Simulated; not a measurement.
## PbI2/CaI2: a barrier between doped leads

Aim: the conductance of PbI2/CaI2 at 300 K as the leads are doped. The lead is PbI2 1T layers and the layer set into it CaI2 1T layers, on a common net of side 4.49 Å (-2.0 % and +0.0 % against typed lattice constants near PBE's). Layer spacings come from each crystal relaxed along the normal on that net, and the joins take the mean spacing. The first steps treat the bulk crystals alone.

Method: PBE+D3(BJ) DFT, plane waves, PAW files, in the first sound run; inputs show where later runs differ.

The structure was built from a prototype and need not be the compound's stable phase.

**1. Set-up**

It takes space group P-3m1 (No. 164, trigonal). The conventional cell has a = 4.490 Å, b = 4.490 Å, c = 6.960 Å, α = 90.00°, β = 90.00°, γ = 120.00°. Nearest to I lie 3 Ca at 3.11 Å. Ca has 6 I at 3.11 Å nearest. Farther neighbours and most contacts between anions are not listed.

Coordinates:

```cif
data_structure
_symmetry_space_group_name_H-M 'P 1'
_symmetry_Int_Tables_number 1
_cell_length_a 4.4900
_cell_length_b 4.4900
_cell_length_c 6.9600
_cell_angle_alpha 90.000
_cell_angle_beta 90.000
_cell_angle_gamma 120.000
_cell_volume 121.52
loop_
_atom_site_label
_atom_site_type_symbol
_atom_site_fract_x
_atom_site_fract_y
_atom_site_fract_z
_atom_site_occupancy
I1 I 0.33333 0.66667 0.00000 1
Ca2 Ca 0.00000 0.00000 0.24713 1
I3 I 0.66667 0.33333 0.49425 1
```

**2. Relaxing along the normal, strain 0, crystal CaI2 1T layers**

The crystal is held to the common net and relaxed along the normal.

The input, input.yaml:

```yaml
crystal:
  lattice:
    - [4.49, 0.0, 0.0]
    - [-2.245, 3.888454063, 0.0]
    - [0.0, 0.0, 6.96]
  atoms:
    - { symbol: I, position: [0.3333333333, 0.6666666667, 0.0] }
    - { symbol: Ca, position: [0.0, 0.0, 0.2471264368] }
    - { symbol: I, position: [0.6666666667, 0.3333333333, 0.4942528736] }
kpoints:
  mp_grid: { grid: [6, 6, 4] }
scf:
  occupations: { method: fixed }
  max_iter: 120
hamiltonian:
  xc: pbe
  dispersion: d3bj
output: {}
relax:
  f_tol: 0.01
  max_steps: 40
  cell: { fix: [a, b, angles] }
```

On the command line:

```bash
$ dft run input.yaml --threads 8 --pin off --max-ram 16384MiB --backend cpu --events-out ev --progress --plain --runs-dir out
```

Numbers of over 12 decimals in the logs are rounded to 6 here.

The log of the run:

```text
Engine: dft, aarch64-unknown-linux-gnu
Pseudopotentials: kind: paw
Pseudopotential: I, paw, valence charge 17, recommended cutoff 420 eV (normal), I.paw
Pseudopotential: Ca, paw, valence charge 10, recommended cutoff 420 eV (normal), Ca.paw
Functional definition: PBE
  parameter kappa = 0.804
  parameter beta = 0.066725
  exchange = pbe_x(kappa = kappa, mu = beta*pi^2/3)
  correlation = pbe_c(beta = beta)
Crystal: 3 atoms, lattice volume = 121.516 Å³
Basis set: ecut = 420 eV, 2381 PW (Γ), exchange–correlation on 64×64×96 points (8 copies of the dense FFT grid, shifted against one another)
Bands: 27, of which v1, the nominal top of the filled ones, is band 22 counted from 1 (21 counted from 0)
Symmetry: 12 space group operations
Space group: P-3m1 (ITA 164), of the structure as read, at distance tolerance 5.0e-5 Å
k-points: 24 of 144
Non-local potential: I, projectors of the file, l = 0: 2, l = 1: 2, l = 2: 2, l = 3: 2
Non-local potential: Ca, projectors of the file, l = 0: 3, l = 1: 2, l = 2: 2
PAW form: soft (Blöchl's): semilocal exchange-correlation on the pseudo side does not see the compensation charge
PAW one-centre angular grid: I, 590 points (default); XC on 64 Gauss nodes
PAW one-centre angular grid: Ca, 110 points (default); XC on 64 Gauss nodes
Initial density: superposition of atomic densities (neutral atoms: chi_scale 0, normalization atom), corrected by the library's trained network
Initial wavefunctions: pseudopotential atomic-orbital guess
Functional: x = pbe(κ = 0.804, μ = 0.219515), c = pbe(β = 0.066725)
SCF iter   1: F=—  HF=-16848.441221 eV  |F-HF|=—  |Δ(HF+E_count)|=         —  Δρ=4.46e-4  dr2=3.36e-4  ethr=1.77e-3  ⟨swp⟩=6.8  Hψ=2800  notcnv=0  defer=62
preconditioner: auto → Resta (q_TF=auto, 2.303 Å⁻¹)  ε∞=3.3  [insulator: Δε(μ)=3.517 eV  Ē_g=8.901 eV  n_scr=22 (ndim 8)  ℏωp=13.5 eV  f_vac=0.128  ε∞_Penn≈3.3]
SCF iter   2: F=—  HF=-16848.441358 eV  |F-HF|=—  |Δ(HF+E_count)|=   1.38e-4  Δρ=2.73e-4  dr2=1.10e-4  ethr=7.65e-7  ⟨swp⟩=4.3  Hψ=1738  notcnv=0  defer=72
SCF iter   3: F=—  HF=-16848.441436 eV  |F-HF|=—  |Δ(HF+E_count)|=   7.75e-5  Δρ=1.31e-4  dr2=2.29e-5  ethr=2.51e-7  ⟨swp⟩=2.0  Hψ=800  notcnv=0  defer=45
automatic band count: iteration 3 solves 26 bands in place of 27: the levels show a gap, and the empty bands left out lie too high to hold charge; the band table lists the bands solved (type scf.n_extra_bands for more)
SCF iter   4: F=—  HF=-16848.441457 eV  |F-HF|=—  |Δ(HF+E_count)|=   2.16e-5  Δρ=6.36e-5  dr2=5.50e-6  ethr=5.21e-8  ⟨swp⟩=2.1  Hψ=804  notcnv=0  defer=45
SCF iter   5: F=—  HF=-16848.441463 eV  |F-HF|=—  |Δ(HF+E_count)|=   5.89e-6  Δρ=1.87e-5  dr2=9.49e-7  ethr=1.25e-8  ⟨swp⟩=3.0  Hψ=1148  notcnv=0  defer=46
SCF iter   6: F=—  HF=-16848.441464 eV  |F-HF|=—  |Δ(HF+E_count)|=   3.07e-7  Δρ=6.03e-6  dr2=1.22e-7  ethr=2.16e-9  ⟨swp⟩=2.0  Hψ=773  notcnv=0  defer=46
SCF iter   7: F=-16848.441464 eV  HF=-16848.441464 eV  |F-HF|=2.34e-9  |Δ(HF+E_count)|=   9.57e-9  Δρ=1.31e-6  dr2=4.96e-9  ethr=2.27e-10  ⟨swp⟩=5.0  Hψ=2151  notcnv=0
SCF 1 converged in 7 iterations: F = -16848.441464 eV  dr2 = 4.96e-9
  greatest PAW one-centre occupation: 0.999 electrons in one spin orbital (limit 2), on the I atom at site 2 (counted from 0), in its partial waves of l = 2
relax step   1: F+E_penalty+E_count = -16848.44146351 eV  Δ(F+E_penalty+E_count) = +0.000e0 eV  max|allowed force component| = 1.750e-1 eV/Å  Δτ_max = 0.0000 Å  P = +0.075 GPa  Ω = 121.516 Å³  fix = [a, b, alpha, beta, gamma]  reactions: a -0.068, b -0.068 GPa  (7 SCF iters, dr2 threshold 1.00e-7 eV, accepted)
Crystal: 3 atoms, lattice volume = 120.033 Å³
Basis set: ecut = 420 eV, 2369 PW (Γ), exchange–correlation on 64×64×96 points (8 copies of the dense FFT grid, shifted against one another)
Initial density: handed on by an earlier stage of this run
Initial wavefunctions: those handed on with the density
iter 1 solved again at ethr=3.89e-5 eV; its pass at ethr=3.10e-3 eV (dr2=1.71e-2 eV) is discarded
SCF iter   1: F=—  HF=-16848.452171 eV  |F-HF|=—  |Δ(HF+E_count)|=         —  Δρ=3.28e-3  dr2=1.76e-2  ethr=3.89e-5  ⟨swp⟩=2.7  Hψ=3251  notcnv=0  defer=42
automatic band count: iteration 1 solves 26 bands in place of 27: the levels show a gap, and the empty bands left out lie too high to hold charge; the band table lists the bands solved (type scf.n_extra_bands for more)
preconditioner: auto → Resta (q_TF=auto, 2.308 Å⁻¹)  ε∞=3.5  [insulator: Δε(μ)=3.365 eV  Ē_g=8.570 eV  n_scr=22 (ndim 8)  ℏωp=13.6 eV  f_vac=0.096  ε∞_Penn≈3.5]
SCF iter   2: F=—  HF=-16848.448170 eV  |F-HF|=—  |Δ(HF+E_count)|=   4.00e-3  Δρ=1.65e-3  dr2=2.04e-3  ethr=3.89e-5  ⟨swp⟩=2.1  Hψ=819  notcnv=0  defer=44
SCF iter   3: F=—  HF=-16848.447851 eV  |F-HF|=—  |Δ(HF+E_count)|=   3.20e-4  Δρ=4.70e-4  dr2=1.79e-4  ethr=4.64e-6  ⟨swp⟩=2.4  Hψ=875  notcnv=0  defer=44
SCF iter   4: F=—  HF=-16848.447868 eV  |F-HF|=—  |Δ(HF+E_count)|=   1.68e-5  Δρ=7.08e-5  dr2=1.16e-5  ethr=4.08e-7  ⟨swp⟩=2.5  Hψ=888  notcnv=0  defer=40
SCF iter   5: F=—  HF=-16848.447875 eV  |F-HF|=—  |Δ(HF+E_count)|=   7.80e-6  Δρ=2.16e-5  dr2=6.56e-7  ethr=2.63e-8  ⟨swp⟩=2.0  Hψ=830  notcnv=0  defer=42
SCF iter   6: F=-16848.447876 eV  HF=-16848.447876 eV  |F-HF|=4.26e-8  |Δ(HF+E_count)|=   8.18e-7  Δρ=6.76e-6  dr2=4.98e-8  ethr=6.82e-10  ⟨swp⟩=5.0  Hψ=2225  notcnv=0
SCF 2 converged in 6 iterations: F = -16848.447876 eV  dr2 = 4.98e-8
relax step   2: F+E_penalty+E_count = -16848.44787625 eV  Δ(F+E_penalty+E_count) = -6.413e-3 eV  max|allowed force component| = 1.022e-1 eV/Å  Δτ_max = 0.0824 Å  P = -0.569 GPa  Ω = 120.033 Å³  energy of the carried Pulay correction = +1.123e-4 eV  fix = [a, b, alpha, beta, gamma]  reactions: a -0.661, b -0.661 GPa  (6 SCF iters, dr2 threshold 3.00e-7 eV, accepted)
Crystal: 3 atoms, lattice volume = 120.217 Å³
iter 1 solved again at ethr=2.26e-6 eV; its pass at ethr=3.10e-3 eV (dr2=9.96e-4 eV) is discarded
SCF iter   1: F=—  HF=-16848.450567 eV  |F-HF|=—  |Δ(HF+E_count)|=         —  Δρ=9.84e-4  dr2=1.18e-3  ethr=2.26e-6  ⟨swp⟩=3.1  Hψ=2786  notcnv=0  defer=43
automatic band count: iteration 1 solves 26 bands in place of 27: the levels show a gap, and the empty bands left out lie too high to hold charge; the band table lists the bands solved (type scf.n_extra_bands for more)
preconditioner: auto → Resta (q_TF=auto, 2.307 Å⁻¹)  ε∞=3.5  [insulator: Δε(μ)=3.425 eV  Ē_g=8.608 eV  n_scr=22 (ndim 8)  ℏωp=13.5 eV  f_vac=0.106  ε∞_Penn≈3.5]
SCF iter   2: F=—  HF=-16848.450298 eV  |F-HF|=—  |Δ(HF+E_count)|=   2.69e-4  Δρ=5.18e-4  dr2=2.00e-4  ethr=2.26e-6  ⟨swp⟩=2.1  Hψ=844  notcnv=0  defer=43
SCF iter   3: F=—  HF=-16848.450257 eV  |F-HF|=—  |Δ(HF+E_count)|=   4.12e-5  Δρ=9.98e-5  dr2=1.16e-5  ethr=4.54e-7  ⟨swp⟩=2.1  Hψ=853  notcnv=0  defer=40
SCF iter   4: F=—  HF=-16848.450258 eV  |F-HF|=—  |Δ(HF+E_count)|=   1.88e-6  Δρ=2.12e-5  dr2=9.89e-7  ethr=2.65e-8  ⟨swp⟩=2.7  Hψ=992  notcnv=0  defer=40
SCF iter   5: F=-16848.450259 eV  HF=-16848.450259 eV  |F-HF|=3.60e-8  |Δ(HF+E_count)|=   5.94e-7  Δρ=5.42e-6  dr2=5.45e-8  ethr=6.82e-10  ⟨swp⟩=5.0  Hψ=2216  notcnv=0
SCF 3 converged in 5 iterations: F = -16848.450259 eV  dr2 = 5.45e-8
relax step   3: F+E_penalty+E_count = -16848.45025908 eV  Δ(F+E_penalty+E_count) = -2.383e-3 eV  max|allowed force component| = 4.743e-3 eV/Å  Δτ_max = 0.0253 Å  P = -0.333 GPa  Ω = 120.217 Å³  energy of the carried Pulay correction = +9.827e-5 eV  fix = [a, b, alpha, beta, gamma]  reactions: a -0.453, b -0.453 GPa  (5 SCF iters, dr2 threshold 3.00e-7 eV, accepted)
[...]
relax step   4: F+E_penalty+E_count = -16848.45037293 eV  Δ(F+E_penalty+E_count) = -1.139e-4 eV  max|allowed force component| = 1.027e-3 eV/Å  Δτ_max = 0.0016 Å  P = -0.303 GPa  Ω = 119.979 Å³  energy of the carried Pulay correction = +1.164e-4 eV  fix = [a, b, alpha, beta, gamma]  reactions: a -0.431, b -0.431 GPa  (5 SCF iters, dr2 threshold 2.17e-8 eV, accepted)
[...]
relax step   5: F+E_penalty+E_count = -16848.45043777 eV  Δ(F+E_penalty+E_count) = -6.484e-5 eV  max|allowed force component| = 4.225e-5 eV/Å  Δτ_max = 0.0029 Å  P = -0.274 GPa  Ω = 119.672 Å³  energy of the carried Pulay correction = +1.399e-4 eV  fix = [a, b, alpha, beta, gamma]  reactions: a -0.412, b -0.412 GPa  (8 SCF iters, accepted)
Initial wavefunctions: pseudopotential atomic-orbital guess (no wavefunctions were taken with the density)
iter 1 solved again at ethr=1.77e-7 eV; its pass at ethr=3.10e-3 eV (dr2=7.78e-5 eV) is discarded
SCF iter   1: F=—  HF=-16848.450305 eV  |F-HF|=—  |Δ(HF+E_count)|=         —  Δρ=1.23e-5  dr2=2.86e-8  ethr=1.77e-7  ⟨swp⟩=4.2  Hψ=4566  notcnv=0  defer=71
eigensolver tolerance schedule: the retry pair's looser diagonalisation over-reported the residual by 2721.47 of it (diagonalisation noise at 0.18 of the residual, at the tolerance the schedule requests for it); recorded, not acted on — ethr = c·dr2/N_el stays at c = 1.0e-1
preconditioner: auto → Resta (q_TF=auto, 2.309 Å⁻¹)  ε∞=3.3  [insulator: Δε(μ)=3.403 eV  Ē_g=8.863 eV  n_scr=22 (ndim 8)  ℏωp=13.6 eV  f_vac=0.102  ε∞_Penn≈3.3]
SCF iter   2: F=—  HF=-16848.450300 eV  |F-HF|=—  |Δ(HF+E_count)|=   4.89e-6  Δρ=6.26e-6  dr2=6.91e-9  ethr=6.49e-11  ⟨swp⟩=3.0  Hψ=1361  notcnv=0  defer=68
SCF iter   3: F=—  HF=-16848.450300 eV  |F-HF|=—  |Δ(HF+E_count)|=   8.46e-9  Δρ=7.97e-7  dr2=5.20e-10  ethr=1.57e-11  ⟨swp⟩=2.0  Hψ=1152  notcnv=0  defer=68
SCF iter   4: F=-16848.450300 eV  HF=-16848.450300 eV  |F-HF|=1.82e-11  |Δ(HF+E_count)|=  3.64e-12  Δρ=2.14e-7  dr2=1.54e-11  ethr=1.00e-12  ⟨swp⟩=5.5  Hψ=3289  notcnv=0
SCF 6 converged in 4 iterations: F = -16848.450300 eV  dr2 = 1.54e-11
relax step   6: F+E_penalty+E_count = -16848.45029988 eV  Δ(F+E_penalty+E_count) = +1.379e-4 eV  max|allowed force component| = 4.411e-5 eV/Å  Δτ_max = 0.0000 Å  P = -0.274 GPa  Ω = 119.672 Å³  fix = [a, b, alpha, beta, gamma]  reactions: a -0.411, b -0.411 GPa  stress off target by 1.76e-3 GPa on what of the cell is left free  SCF on the basis re-selected at this cell (its energy is not comparable with the rows above)  (4 SCF iters)
basis re-selected at this cell: Δ(F+E_penalty+E_count) = +1.379e-4 eV, ΔP = +0.000 GPa vs the last step (what re-selecting the basis moved, of the pressure what is left beyond the Pulay correction that the steps carried, after the strain that the cell walked since its last selection, with what the two solves' SCF thresholds leave and, on support functions, any second-order correction that the steps lacked; it is no m [...]
SCF converged after 4 iterations
Free energy (F): -16848.450300 eV
Harris-Foulkes:  -16848.450300 eV  (|F-HF|=1.82e-11)
Internal energy: -16848.450300 eV  (E = F + TS)
E sigma→0 (E₀):  -16848.450300 eV
Fermi energy:    4.415193 eV
--- Per-component energies (eV) ---
  E_band       = -943.997649
  E_kinetic    = 655.540462
  E_local      = -5030.087227  (includes V_loc(G=0)·N_el)
  E_nonlocal   = -117.152605
  E_hartree    = 2438.134484
  E_xc         = -393.760609
  E_vxc        = -428.882226  (∫ρ·V_xc dr)
  E_paw        = -10492.003692  (= ΣΔE_a)
  E_vpaw       = -899.685160  (= ΣTr[D̂ρ^β])
  E_aug_tail   = -0.000025  (compensation charges beyond the density's cutoff)
  E_ewald      = -3908.246497
  E_disp       = -0.874590  (pairwise vdW)
  E_smearing   = -0.000000  (= −TS)
  E_closure    = -0.000000  (closes the sum)
  Σ components = -16848.450300   (vs F -16848.450300, Δ=0.00e0)
--- Forces (eV/Å), atoms counted from 1 ---
  atom   1  I     -0.00000000     0.00000000    -0.00004411
  atom   2  Ca     0.00000000     0.00000000     0.00000000
  atom   3  I      0.00000000    -0.00000000     0.00004411
  max |Σ_I F_I| component: 4.34e-19 eV/Å
--- Stress (GPa, compression-positive) ---
       -0.411419       0.000000       0.000000
        0.000000      -0.411419       0.000000
        0.000000       0.000000       0.001755
  P = ⅓ Tr σ = -0.2737 GPa (-2.737 kbar)
--- Relaxed structure (5 steps of the walk, 5 accepted, 1 SCFs on fresh bases) ---
  F+E_penalty+E_count = -16848.45029988 eV   max|allowed force component| = 4.411e-5 eV/Å   (the final SCF, on the basis selected at the relaxed cell)
  cell:  # Å, volume = 119.6717 Å³
    - [4.490000, 0, 0]
    - [-2.245000, 3.888454, 0]
    - [0, 0, 6.854381]
  atoms:
    - { symbol: I, position: [0.333333, 0.666667, -0.00885587] }
    - { symbol: Ca, position: [0, 0, 0.247126] }
    - { symbol: I, position: [0.666667, 0.333333, 0.503109] }
```

Elapsed: 4.1 s, on 8 threads of Arm Neoverse V1, shared host; peak memory 0.52 GiB.

The steps of the relaxation:

```tsv
step	energy less that of the first step (eV)	largest force component (eV/Å)	pressure (GPa)	volume (Å³)
1	0.0000	0.1750	0.08	121.52
2	-0.0064	0.1022	-0.57	120.03
3	-0.0088	0.0047	-0.33	120.22
4	-0.0089	0.0010	-0.30	119.98
5	-0.0090	0.0000	-0.27	119.67
6*	-0.0088	0.0000	-0.27	119.67
```

Relaxation steps marked * repeat the geometry before them on a plane-wave basis chosen anew for their cell, so energy and pressure can jump there.

The run keeps the 12 symmetry operations that it works with, so distortions that break them were not tested.

```tsv
conventional cell, symmetrised	before	after	change
a (Å)	4.490	4.490	+0.0 %
b (Å)	4.490	4.490	+0.0 %
c (Å)	6.960	6.854	-1.5 %
volume (Å³/atom)	40.51	39.89	-1.5 %
```

The atoms that moved most (Å, as changes of fractional coordinates times the final cell):

```tsv
atom	dx	dy	dz	length
I3	0.000	0.000	0.061	0.061
I1	0.000	0.000	-0.061	0.061
```

Final coordinates:

```cif
data_structure
_symmetry_space_group_name_H-M 'P 1'
_symmetry_Int_Tables_number 1
_cell_length_a 4.4900
_cell_length_b 4.4900
_cell_length_c 6.8544
_cell_angle_alpha 90.000
_cell_angle_beta 90.000
_cell_angle_gamma 120.000
_cell_volume 119.67
loop_
_atom_site_label
_atom_site_type_symbol
_atom_site_fract_x
_atom_site_fract_y
_atom_site_fract_z
_atom_site_occupancy
I1 I 0.33333 0.66667 0.99114 1
Ca2 Ca 0.00000 0.00000 0.24713 1
I3 I 0.66667 0.33333 0.50311 1
```

This step gave:

```
free energy  : -16848.4503 eV
Fermi energy : 4.415 eV
pressure     : -0.2737 GPa
```

The relaxation ends with a largest force component of 4.4e-5 eV/Å.

**3. Band edges, strain 0, crystal CaI2 1T layers**

This step: PBE DFT, plane waves, PAW files.

The band edges of this cell are searched, off the mesh as well.

The input, input.yaml:

```yaml
crystal:
  lattice:
    - [4.49, 0.0, 0.0]
    - [-2.245, 3.888454063, 0.0]
    - [0.0, 0.0, 6.8543808529]
  atoms:
    - { symbol: I, position: [0.3333333333, 0.6666666667, -0.0088558723] }
    - { symbol: Ca, position: [0.0, 0.0, 0.2471264368] }
    - { symbol: I, position: [0.6666666667, 0.3333333333, 0.5031087459] }
kpoints:
  mp_grid: { grid: [6, 6, 4] }
  band_path: { path: [VBM, CBM], npoints: 24 }
scf:
  occupations: { method: fixed }
  max_iter: 120
hamiltonian:
  xc: pbe
output:
  eigenvalues: true
checkpoint:
  write: CaI2.run
  compress: false
  write_wavefunctions: false
```

The log of the run:

```text
[...]
Crystal: 3 atoms, lattice volume = 119.672 Å³
Basis set: ecut = 420 eV, 2369 PW (Γ)
Bands: 27, of which v1, the nominal top of the filled ones, is band 22 counted from 1 (21 counted from 0)
Symmetry: 12 space group operations
[...]
k-points: 24 of 144
[...]
SCF iter   1: F=—  HF=-16847.575448 eV  |F-HF|=—  |Δ(HF+E_count)|=         —  Δρ=4.43e-4  dr2=3.19e-4  ethr=1.77e-3  ⟨swp⟩=6.8  Hψ=2873  notcnv=0  defer=60
[...]
SCF iter   6: F=-16847.575710 eV  HF=-16847.575710 eV  |F-HF|=4.33e-8  |Δ(HF+E_count)|=   3.88e-7  Δρ=5.15e-6  dr2=8.02e-8  ethr=2.27e-10  ⟨swp⟩=12.1  Hψ=3755  notcnv=0
SCF 1 converged in 6 iterations: F = -16847.575710 eV  dr2 = 8.02e-8
[...]
NSCF: frozen V_eff on 34 k-points
[...]
SCF converged after 6 iterations
Free energy (F): -16847.575710 eV
[...]
Internal energy: -16847.575710 eV  (E = F + TS)
E sigma→0 (E₀):  -16847.575710 eV
Fermi energy:    4.415180 eV
[...]
--- Band table (eV; the first three rows and the last of 24) ---
  k-point 0: bands = [... 18 lower, 3.3084, 4.1050, 4.1050, 4.4152, 8.5131, 8.7322, 8.7322, 8.9964, ... 1 higher]
  k-point 1: bands = [... 18 lower, 3.3609, 3.8566, 4.0295, 4.0295, 8.6258, 8.7028, 8.7028, 9.3579, ... 1 higher]
  k-point 2: bands = [... 18 lower, 3.4273, 3.4273, 3.9405, 3.9405, 8.6148, 8.6737, 8.6737, 9.7237, ... 1 higher]
  k-point 23: bands = [... 18 lower, 2.3992, 2.7408, 3.6446, 3.6446, 9.1141, 9.1141, 9.1181, 10.3036, ... 1 higher]
```

It took 3.6 s on 8 threads; peak memory 0.47 GiB; 21 s of CPU time.

In the SCF lines HF is the Harris–Foulkes energy and dr2 the Hartree energy of the density residual, in eV; the loop may stop once dr2 is under the threshold and the program's other checks hold. Hψ counts applications of the Hamiltonian.

This step gave:

```
free energy         : -16847.5757 eV
gap on the k-mesh   : 3.403 eV
gap on path         : 3.403 eV, by band count; negative where bands overlap
edge places on path : 0, 0.8079 1/A along the path
```

Electronic bands along the path, in eV, zero at the Fermi level (highest filled level under fixed occupations); v1 is the highest filled band, c1 the lowest empty one:

```tsv
point	v4	v3	v2	v1	c1	c2	c3	c4
VBM	-1.11	-0.31	-0.31	0.00	4.10	4.32	4.32	4.58
halfway	-1.43	-1.17	-0.63	-0.40	3.80	4.73	4.80	5.37
CBM	-1.55	-1.20	-1.12	-0.92	3.40	5.11	5.28	5.80
```

The searched edges give 3.40 eV, as on the mesh.

(Continued in part 2 of 3.)

[Logs are printed without paths, hosts, clocks, repeated set-up lines and the standing remarks that a program may print on its own settings, such as how far it seeks lower states.]

[Hosts, paths, dates, database ids (printed as entryN), source tags and the programs' standing remarks are cut or masked in the printed files.]
